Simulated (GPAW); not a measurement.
# Zr2C(OH)2 MXene monolayer: dipole along the normal against field, fitted and tested on a withheld row

System: Zr2C(OH)2 MXene monolayer, 2 H, 2 O, 2 Zr and 1 C in the cell. Cell as run: a = 3.277, b = 3.277, c = 25.182 Å, angles 90.0, 90.0, 120.0°, 7 atoms. From the study “Screening of a field by Zr2C(OH)2 MXene monolayer”.

Method: GPAW, PAW setups; layer in a repeated cell with vacuum, relaxation of atoms and in-plane cell; induced dipole against applied field (GPAW 26.7.0). Settings shared by all rows: cutoff 500 eV. The layer's cell and atoms come from the relaxation; spin-orbit coupling and temperature are left out.

Results; the value marked ? is withheld:

| field (V/Å) | dipole along the normal (e·Å) |
| --- | --- |
| -0.2 | -0.1393 |
| -0.1 | -0.0694 |
| -0.05 | ? |
| 0 | -0.0002 |
| 0.05 | 0.0347 |
| 0.1 | 0.0694 |
| 0.2 | 0.1393 |
| 0.3 | 0.2105 |

Q: Fit the rows given and predict the dipole along the normal at field = -0.05 V/Å.

**Law.** In a weak field the induced dipole is proportional to the field, so the points should lie on a straight line whose intercept is the permanent dipole. In symbols, p = c0 + c1 F, with dipole along the normal in e·Å.

**Fit.** Least squares on 7 rows: the means are 0.05 for F and 0.035 for the value; the sums about the means are Sxx = 0.175 and Sxy = 0.122235. So c1 = Sxy/Sxx = 0.698486 and c0 = 0.035 − c1 × 0.05 = 7.5714e-5.

| field (V/Å) | computed | fit | computed − fit |
| --- | --- | --- | --- |
| -0.2 | -0.1393 | -0.13962 | 0.00032 |
| -0.1 | -0.0694 | -0.06977 | 0.00037 |
| 0 | -0.0002 | 0.00008 | -0.00028 |
| 0.05 | 0.0347 | 0.03500 | -0.00030 |
| 0.1 | 0.0694 | 0.06992 | -0.00052 |
| 0.2 | 0.1393 | 0.13977 | -0.00047 |
| 0.3 | 0.2105 | 0.20962 | 0.00088 |

The slope, 0.698 e Å²/V, is the response of the cell; times 14.40 eV Å it is a polarisability volume α of 10.1 Å³. Over the cell's area of 9.299 Å², 4πα/A = 13.6 Å, which in a slab model is d (1 − 1/ε).

**Prediction.** At field = -0.05 V/Å the law predicts -0.03485 e·Å. The computed value is -0.0347 e·Å, 0.00015 above the prediction. The row lies between fitted rows, so this is an interpolation. The miss is smaller than the rms residual of the fit, 0.00049.

Wall times in the study that this comes from, which may hold more runs than are used here (GPAW, whole script, PBE, Zr2H2CO2, 7 atoms, k-mesh 12×12, cutoff 500 eV): 8 runs, 1.8 to 8.4 min each, on 1 thread of Arm Neoverse V1, shared host.

[Hosts, paths, dates, database ids (printed as entryN), source tags and the programs' standing remarks are cut or masked in the printed files.]
